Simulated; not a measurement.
## Screening in SrWO4 (I4_1/a)

Wanted: ε∞ of SrWO4 (I4_1/a) from perturbation theory, a sum over states and the RPA step of G0W0, with cost.

Calculated with an electronic-structure code; linear response on LDA, plane waves, PAW.

## (1) The starting structure

It takes space group I4_1/a (No. 88, tetragonal). The conventional cell has a = 5.440 Å, b = 5.440 Å, c = 11.940 Å, α = 90.00°, β = 90.00°, γ = 90.00°. Nearest to Sr lie 8 O at 2.58 to 2.62 Å. Nearest to W lie 4 O at 1.80 Å. Nearest to O lie 1 W at 1.80 Å and 2 Sr at 2.58 to 2.62 Å. Farther neighbours and most contacts between anions are not listed.

The cell and positions are those that the Materials Project relaxed with its own functionals (PBE, PBE+U or r2SCAN), kept fixed. Spin-orbit coupling is left out unless a step names it. The default PAW set here is soft_2. Its files were made with PBE.

## (2) Response to a homogeneous field

ε∞ sets how strongly the crystal screens. Perturbation theory gives it with local fields and without a sum over empty bands.

This step: dielectric response by perturbation theory, LDA, plane waves, PAW.

File input.yaml:

```yaml
crystal:
  lattice:
    - [-2.7201121709, 2.7201121709, 5.9699255756]
    - [2.7201121709, -2.7201121709, 5.9699255756]
    - [2.7201121709, 2.7201121709, -5.9699255756]
  atoms:
    - { symbol: Sr, position: [0.75, 0.25, 0.5] }
    - { symbol: Sr, position: [0.0, 0.0, 0.0] }
    - { symbol: W, position: [0.25, 0.75, 0.5] }
    - { symbol: W, position: [0.5, 0.5, 0.0] }
    - { symbol: O, position: [0.44084291, 0.81857378, 0.09339807] }
    - { symbol: O, position: [0.56857378, 0.97517571, 0.87773087] }
    - { symbol: O, position: [0.09744484, 0.69084291, 0.12226913] }
    - { symbol: O, position: [0.72517571, 0.34744484, 0.90660193] }
    - { symbol: O, position: [0.02482429, 0.90255516, 0.59339807] }
    - { symbol: O, position: [0.65255516, 0.55915709, 0.37773087] }
    - { symbol: O, position: [0.18142622, 0.27482429, 0.62226913] }
    - { symbol: O, position: [0.30915709, 0.43142622, 0.40660193] }
kpoints:
  mp_grid: { grid: [6, 6, 6] }
hamiltonian:
  xc: lda
scf:
  occupations: { method: fixed }
dielectric: {}
```

Started as:

```bash
> dft run input.yaml --threads 3 --pin off --max-ram 92160MiB --backend cuda --events-out ev --progress --plain --runs-dir out --devices 1 --max-vram 13GiB  # rebuilt from the run's record
```

Numbers of over 12 decimals in the logs are rounded to 6 here.

Output:

```text
GPUs: using 1 of 1 available (devices: 1).
Engine: dft, x86_64-unknown-linux-gnu
Pseudopotentials: kind: paw
Pseudopotential: Sr, paw, valence charge 10, recommended cutoff 420 eV (normal), Sr.paw
Pseudopotential: W, paw, valence charge 14, recommended cutoff 420 eV (normal), W.paw
Pseudopotential: O, paw, valence charge 6, recommended cutoff 420 eV (normal), O.paw
Functional definition: SPW92
  exchange = slater_x
  correlation = pw_c
device memory: the entry about to start is reckoned to put 5.0 GiB on a device that reports 63.7 GiB free (of which the cap on the GPU budget leaves the run 13.0 GiB)
GPU FFT provider: cuFFT
GPU libraries: cuBLAS 13.8.2, cuFFT 12.4.0, cuSOLVER 12.3.4
Crystal: 12 atoms, lattice volume = 176.686 Å³
Basis set: ecut = 420 eV, 3435 PW (Γ), exchange–correlation on 96×96×96 points (8 copies of the dense FFT grid, shifted against one another)
Bands: 60, of which v1, the nominal top of the filled ones, is band 48 counted from 1 (47 counted from 0)
Symmetry: 8 space group operations
k-points: 112 of 216 (irreducible under 1 space group operation, time reversal used)
Non-local potential: Sr, projectors of the file, l = 0: 3, l = 1: 2, l = 2: 2
Non-local potential: W, projectors of the file, l = 0: 3, l = 1: 2, l = 2: 2, l = 3: 1
Non-local potential: O, projectors of the file, l = 0: 2, l = 1: 2, l = 2: 1
PAW form: soft (Blöchl's): semilocal exchange-correlation on the pseudo side does not see the compensation charge
PAW frozen core: Sr, regenerated for the run's functional, and the local potential with it (the file was generated under x = pbe(κ = 0.804, μ = 0.219515), c = pbe(β = 0.066725))
PAW frozen core: W, regenerated for the run's functional, and the local potential with it (the file was generated under x = pbe(κ = 0.804, μ = 0.219515), c = pbe(β = 0.066725))
PAW frozen core: O, regenerated for the run's functional, and the local potential with it (the file was generated under x = pbe(κ = 0.804, μ = 0.219515), c = pbe(β = 0.066725))
PAW one-centre angular grid: Sr, 110 points (default); XC on 64 Gauss nodes
PAW one-centre angular grid: W, 590 points (default); XC on 64 Gauss nodes
PAW one-centre angular grid: O, 110 points (default); XC on 64 Gauss nodes
Initial density: superposition of atomic densities (neutral atoms: chi_scale 0, normalization atom), corrected by the library's trained network
Initial wavefunctions: pseudopotential atomic-orbital guess
GPU buffer pool allocated for 110592 grid points (all kernels)
GPU transforms: local potential and band sums: pruned to the plane-wave sphere, on 48×48×48
Functional: x = slater, c = lda
SCF iter   1: F=—  HF=-31602.610464 eV  |F-HF|=—  |Δ(HF+E_count)|=         —  Δρ=1.76e-2  dr2=5.34e-1  ethr=1.77e-3  ⟨swp⟩=5.0  Hψ=25951  notcnv=0  defer=1022
preconditioner: auto → Resta (q_TF=auto, 2.465 Å⁻¹)  ε∞=4.6  [insulator: Δε(μ)=4.120 eV  Ē_g=12.833 eV  n_scr=36 (ndim 8)  ℏωp=24.4 eV  f_vac=0.051  ε∞_Penn≈4.6]
SCF iter   2: F=—  HF=-31602.511529 eV  |F-HF|=—  |Δ(HF+E_count)|=   9.89e-2  Δρ=7.39e-3  dr2=9.31e-2  ethr=5.56e-4  ⟨swp⟩=2.0  Hψ=11116  notcnv=0  defer=979
SCF iter   3: F=—  HF=-31602.493639 eV  |F-HF|=—  |Δ(HF+E_count)|=   1.79e-2  Δρ=2.39e-3  dr2=9.16e-3  ethr=9.69e-5  ⟨swp⟩=2.0  Hψ=8842  notcnv=0  defer=1104
SCF iter   4: F=—  HF=-31602.491119 eV  |F-HF|=—  |Δ(HF+E_count)|=   2.52e-3  Δρ=3.98e-4  dr2=2.94e-4  ethr=9.54e-6  ⟨swp⟩=3.0  Hψ=8956  notcnv=0  defer=1120
SCF iter   5: F=—  HF=-31602.491093 eV  |F-HF|=—  |Δ(HF+E_count)|=   2.58e-5  Δρ=7.62e-5  dr2=1.51e-5  ethr=3.06e-7  ⟨swp⟩=2.2  Hψ=8521  notcnv=0  defer=1120
SCF iter   6: F=—  HF=-31602.491476 eV  |F-HF|=—  |Δ(HF+E_count)|=   3.82e-4  Δρ=2.38e-5  dr2=1.07e-6  ethr=1.57e-8  ⟨swp⟩=2.5  Hψ=11236  notcnv=0  defer=909
SCF iter   7: F=—  HF=-31602.491476 eV  |F-HF|=—  |Δ(HF+E_count)|=   1.43e-7  Δρ=4.66e-6  dr2=4.70e-8  ethr=1.11e-9  ⟨swp⟩=2.2  Hψ=9273  notcnv=0  defer=907
SCF iter   8: F=—  HF=-31602.491476 eV  |F-HF|=—  |Δ(HF+E_count)|=   1.31e-8  Δρ=8.38e-7  dr2=2.06e-9  ethr=4.89e-11  ⟨swp⟩=2.3  Hψ=10252  notcnv=0  defer=907
SCF iter   9: F=-31602.491476 eV  HF=-31602.491476 eV  |F-HF|=1.09e-11  |Δ(HF+E_count)|=  4.73e-11  Δρ=1.91e-7  dr2=7.14e-11  ethr=1.00e-12  ⟨swp⟩=12.2  Hψ=35518  notcnv=0
SCF 1 converged in 9 iterations: F = -31602.491476 eV  dr2 = 7.14e-11
  greatest PAW one-centre occupation: 1.000 electrons in one spin orbital (limit 2), on the W atom at site 3 (counted from 0), in its partial waves of l = 0
the response reads at least the filled bands of the reference SCF and the lowest empty band at each k-point, and that SCF's band table does not vouch for those bands. The notice of the band table in this run's record says why
device memory: the entry about to start is reckoned to put 1.3 GiB on a device that reports 58.7 GiB free (of which the cap on the GPU budget leaves the run 12.7 GiB)
NSCF: frozen V_eff on 1 k-points
device memory: the entry about to start is reckoned to put 1.3 GiB on a device that reports 56.6 GiB free (of which the cap on the GPU budget leaves the run 12.7 GiB)
NSCF: frozen V_eff on 1 k-points
device memory: the entry about to start is reckoned to put 1.2 GiB on a device that reports 56.7 GiB free (of which the cap on the GPU budget leaves the run 12.7 GiB)
NSCF: frozen V_eff on 1 k-points
device memory: the entry about to start is reckoned to put 1.3 GiB on a device that reports 56.7 GiB free (of which the cap on the GPU budget leaves the run 12.7 GiB)
NSCF: frozen V_eff on 1 k-points
device memory: the entry about to start is reckoned to put 0.1 GiB (of the 0.5 GiB reckoned in all, the device holds 0.4 GiB already) on a device that reports 56.7 GiB free (of which the cap on the GPU budget leaves the run 12.7 GiB)
device memory: the entry about to start is reckoned to put 4.7 GiB (of the 5.1 GiB reckoned in all, the device holds 0.4 GiB already) on a device that reports 56.7 GiB free (of which the cap on the GPU budget leaves the run 12.6 GiB)
DFPT response loops at Γ: preconditioner auto → Resta (q_TF=auto, 2.465 Å⁻¹)  ε∞=3.7 (no band partly filled); β = 1.00, the filter's whole step (`scf.mixing.beta` (0.50) is not read by the response loops at its default; to damp them type it under 1.00, their step now; it binds the ground state too); Broyden in place of MSR1
SCF converged after 9 iterations
Free energy (F): -31602.491476 eV
Harris-Foulkes:  -31602.491476 eV  (|F-HF|=1.09e-11)
Internal energy: -31602.491476 eV  (E = F + TS)
E sigma→0 (E₀):  -31602.491476 eV
Fermi energy:    6.167186 eV
--- Per-component energies (eV) ---
  E_band       = -797.060826
  E_kinetic    = 2770.752922
  E_local      = -6775.916918  (includes V_loc(G=0)·N_el)
  E_nonlocal   = 822.093039
  E_hartree    = 2281.417169
  E_xc         = -1446.638614
  E_vxc        = -1538.500869  (∫ρ·V_xc dr)
  E_paw        = -22988.218614  (= ΣΔE_a)
  E_vpaw       = -638.343372  (= ΣTr[D̂ρ^β])
  E_aug_tail   = 0.019861  (compensation charges beyond the density's cutoff)
  E_ewald      = -6267.930270
  E_core_change = 1.929949  (= ΣΔE_core)
  E_smearing   = -0.000000  (= −TS)
  E_closure    = -0.000000  (closes the sum)
  Σ components = -31602.491476   (vs F -31602.491476, Δ=0.00e0)
--- Band table (eV; the first three rows and the last of 112) ---
  k-point 0: bands = [... 44 lower, 5.4406, 5.8559, 6.1672, 6.1672, 10.5025, 10.8717, 11.1029, 11.1868, ... 8 higher]
  k-point 1: bands = [... 44 lower, 5.6002, 5.8210, 5.9516, 6.1022, 10.6093, 10.9330, 11.0595, 11.2599, ... 8 higher]
  k-point 2: bands = [... 44 lower, 5.5433, 5.7154, 5.8396, 5.9559, 10.7058, 10.8641, 11.0825, 11.2661, ... 8 higher]
  k-point 111: bands = [... 44 lower, 5.8251, 5.8251, 6.0866, 6.0866, 10.6081, 10.6081, 10.8963, 10.8963, ... 8 higher]
--- Dielectric response (ions clamped): 2 representative field directions + reference, on 112 of 216 k-points (Σ response iterations 19) ---
  k mesh reduced under 1 symmetry operation, with k and −k counted as one. Each operation leaves every solved perturbation unchanged. A smaller set is not considered because the run solves the response to a homogeneous field
  ε∞ (high-frequency dielectric tensor):
        3.582144    -0.000000     0.000000
        0.000000     3.582144     0.000000
        0.000000    -0.000000     3.634835
  Born effective charges Z* (e; rows j = field, columns β = displacement):
    site 0:
         2.92848    0.13800    0.00000
        -0.13800    2.92848    0.00000
         0.00000    0.00000    2.72567
    site 1:
         2.92848    0.13800    0.00000
        -0.13800    2.92848    0.00000
         0.00000   -0.00000    2.72567
    site 2:
         4.02820   -0.20532    0.00000
         0.20532    4.02820    0.00000
         0.00000   -0.00000    4.40623
    site 3:
         4.02820   -0.20532    0.00000
         0.20532    4.02820    0.00000
         0.00000    0.00000    4.40623
    site 4:
        -2.01512    0.69816   -0.73885
         0.66449   -1.46323    0.55624
        -0.83074    0.45150   -1.78298
    site 5:
        -1.46323   -0.66449   -0.55624
        -0.69816   -2.01512   -0.73885
        -0.45150   -0.83074   -1.78298
    site 6:
        -1.46323   -0.66449    0.55624
        -0.69816   -2.01512    0.73885
         0.45150    0.83074   -1.78298
    site 7:
        -2.01512    0.69816    0.73885
         0.66449   -1.46323   -0.55624
         0.83074   -0.45150   -1.78298
    site 8:
        -2.01512    0.69816    0.73885
         0.66449   -1.46323   -0.55624
         0.83074   -0.45150   -1.78298
    site 9:
        -1.46323   -0.66449    0.55624
        -0.69816   -2.01512    0.73885
         0.45150    0.83074   -1.78298
    site 10:
        -1.46323   -0.66449   -0.55624
        -0.69816   -2.01512   -0.73885
        -0.45150   -0.83074   -1.78298
    site 11:
        -2.01512    0.69816   -0.73885
         0.66449   -1.46323    0.55624
        -0.83074    0.45150   -1.78298
  Z* charge neutrality: 8.227e-5 e pre-enforcement
  k-mesh period / interband length: 32.6 Å / 1.11 Å = 29.52 at k = (0.0000, 0.0000, 0.0000), direct gap 4.335 eV — 14 or more, which is no proof of convergence
```

The job ended after 79 s (1 × NVIDIA H100 80GB HBM3 (shared by 6 runs) with 3 threads of AMD EPYC 7R13 (Zen 3), shared host; peak memory 4 GiB).

In the SCF lines HF is the Harris–Foulkes energy and dr2 the Hartree energy of the density residual, in eV; the loop may stop once dr2 is under the threshold and the program's other checks hold. Hψ counts applications of the Hamiltonian.

One over ε∞ averages 0.28, near the quarter of exact exchange in PBE0.

High-frequency dielectric tensor:

```
3.58 0.00 0.00
0.00 3.58 0.00
0.00 0.00 3.63
```

Born effective charge (e), principal values of the symmetric part by kind of site:

| atom | atoms with these values | low | middle | high | mean |
| --- | --- | --- | --- | --- | --- |
| Sr1 | 2 | 2.73 | 2.93 | 2.93 | 2.86 |
| W3 | 2 | 4.03 | 4.03 | 4.41 | 4.15 |
| O5 | 8 | -3.12 | -1.14 | -1.00 | -1.75 |

In full for Sr1:

```
 2.93  0.14  0.00
-0.14  2.93  0.00
 0.00  0.00  2.73
```

## (3) Independent-particle spectrum

The independent-particle spectrum shows where the oscillator strength lies, before excitons and local fields.

This step: independent-particle optics on LDA, plane waves, PAW.

input.yaml, as its differences from that of step 2:

```diff
@@ -24,2 +24,4 @@
   occupations: { method: fixed }
-dielectric: {}
+  n_extra_bands: 121
+output:
+  optics: { e_range: [0, 25], de: 0.1, sigma: 0.2 }
```

Output:

```text
[...]
GPUs: using 1 of 1 available (devices: 1).
[...]
GPU FFT provider: cuFFT
GPU libraries: cuBLAS 13.8.2, cuFFT 12.4.0, cuSOLVER 12.3.4
Crystal: 12 atoms, lattice volume = 176.686 Å³
Basis set: ecut = 420 eV, 3435 PW (Γ)
Bands: 169, of which v1, the nominal top of the filled ones, is band 48 counted from 1 (47 counted from 0)
Symmetry: 8 space group operations
[...]
k-points: 36 of 216
[...]
GPU buffer pool allocated for 110592 grid points (all kernels)
[...]
SCF iter   1: F=—  HF=-31602.610294 eV  |F-HF|=—  |Δ(HF+E_count)|=         —  Δρ=1.76e-2  dr2=5.32e-1  ethr=1.77e-3  ⟨swp⟩=4.6  Hψ=22163  notcnv=0  defer=4254
[...]
SCF iter   9: F=-31602.491473 eV  HF=-31602.491473 eV  |F-HF|=0.00e0  |Δ(HF+E_count)|=  6.91e-11  Δρ=3.39e-8  dr2=1.42e-12  ethr=1.00e-12  ⟨swp⟩=14.2  Hψ=51777  notcnv=0
SCF 1 converged in 9 iterations: F = -31602.491473 eV  dr2 = 1.42e-12
[...]
Optics k sum: 0 of 36 k-points
Optics k sum: 2 of 36 k-points
[...]
Optics k sum: 36 of 36 k-points
[...]
SCF converged after 9 iterations
Free energy (F): -31602.491473 eV
[...]
Internal energy: -31602.491473 eV  (E = F + TS)
E sigma→0 (E₀):  -31602.491473 eV
Fermi energy:    6.167185 eV
[...]
--- Band table (eV; the first three rows and the last of 36) ---
  k-point 0: bands = [... 44 lower, 5.4406, 5.8559, 6.1672, 6.1672, 10.5025, 10.8717, 11.1029, 11.1868, ... 117 higher]
  k-point 1: bands = [... 44 lower, 5.6002, 5.8210, 5.9516, 6.1022, 10.6093, 10.9330, 11.0595, 11.2599, ... 117 higher]
  k-point 2: bands = [... 44 lower, 5.5433, 5.7154, 5.8396, 5.9559, 10.7058, 10.8641, 11.0825, 11.2661, ... 117 higher]
  k-point 35: bands = [... 44 lower, 5.8251, 5.8251, 6.0866, 6.0866, 10.6081, 10.6081, 10.8963, 10.8963, ... 117 higher]
```

It took 54 s on 1 × NVIDIA H100 80GB HBM3 (shared by 6 runs) with 3 threads; peak memory 3.4 GiB.

This step gave:

* ε∞ without local fields (xx, yy, zz): 4.481, 4.481, 4.334
* electrons in the f-sum (xx, yy, zz): 73.98, 73.98, 73.94
* bands in the explicit sum (the static value is completed to all bands): 169

The sum gives ε∞ = 4.48 and 4.33 without local fields.

The ε₂ has structure finer than the step of the table below, so its rows give means over 1 eV, whole bins alone (the curve runs from 0 to 25 eV). Peaks (eV: height): xx=yy 5.3: 7.70, 7.7: 6.10, 8.6: 6.70, 21.4: 2.33, 23.8: 2.49; zz 5.2: 7.21, 7.8: 4.99, 9.3: 6.33, 22.9: 2.72.

Independent particles, no local fields, Gaussian width 0.2 eV. ε₂ against photon energy; means over each step:

| photon energy (eV) | xx=yy | zz |
| --- | --- | --- |
| 3 | 0 | 0 |
| 4 | 0.0311 | 0.0122 |
| 5 | 4.78 | 4.55 |
| 6 | 4.06 | 3.40 |
| 7 | 3.60 | 3.82 |
| 8 | 5.75 | 4.38 |
| 9 | 5.60 | 5.55 |
| 10 | 3.99 | 4.16 |
| 11 | 2.61 | 2.78 |
| 12 | 1.52 | 1.80 |
| 13 | 1.29 | 1.41 |
| 14 | 1.07 | 1.20 |
| 15 | 0.875 | 1.09 |
| 16 | 1.06 | 1.02 |
| 17 | 0.887 | 0.988 |
| 18 | 1.38 | 1.42 |
| 19 | 1.33 | 1.15 |
| 20 | 1.33 | 1.47 |
| 21 | 1.88 | 1.19 |
| 22 | 1.64 | 1.34 |
| 23 | 2.08 | 2.46 |
| 24 | 1.85 | 1.88 |

The loss function has structure finer than the step of the table below, so its rows give means over 1 eV, whole bins alone (the curve runs from 0 to 25 eV). Peaks (eV: height): xx=yy 14.0: 0.911, 19.8: 0.475, 21.9: 0.590; zz 14.1: 0.757, 18.5: 0.610, 20.7: 0.624, 24.8: 1.19.

Independent particles, no local fields, Gaussian width 0.2 eV. Loss function against photon energy; means over each step:

| photon energy (eV) | xx=yy | zz |
| --- | --- | --- |
| 3 | 0 | 0 |
| 4 | 5.1e-4 | 2.1e-4 |
| 5 | 0.0519 | 0.0597 |
| 6 | 0.145 | 0.135 |
| 7 | 0.107 | 0.126 |
| 8 | 0.129 | 0.150 |
| 9 | 0.180 | 0.150 |
| 10 | 0.249 | 0.242 |
| 11 | 0.359 | 0.355 |
| 12 | 0.644 | 0.555 |
| 13 | 0.732 | 0.676 |
| 14 | 0.808 | 0.729 |
| 15 | 0.622 | 0.638 |
| 16 | 0.503 | 0.563 |
| 17 | 0.425 | 0.450 |
| 18 | 0.379 | 0.440 |
| 19 | 0.425 | 0.451 |
| 20 | 0.426 | 0.468 |
| 21 | 0.355 | 0.527 |
| 22 | 0.513 | 0.385 |
| 23 | 0.441 | 0.346 |
| 24 | 0.475 | 0.485 |

[end of part 1 of 2]

[Paths, hosts, dates, memory and timing lines, banners, echoed tables and standing remarks are left out of the program output.]

[Logs are printed without paths, hosts, clocks, repeated set-up lines and the standing remarks that a program may print on its own settings, such as how far it seeks lower states.]

[Runs of the session that timed out or met a known fault of the program may be left out.]

[Cells called generated may have been cut or substituted from an entry of the Crystallography Open Database or the Materials Project.]

[Hosts, paths, dates, database ids (printed as entryN), source tags and the programs' standing remarks are cut or masked in the printed files.]
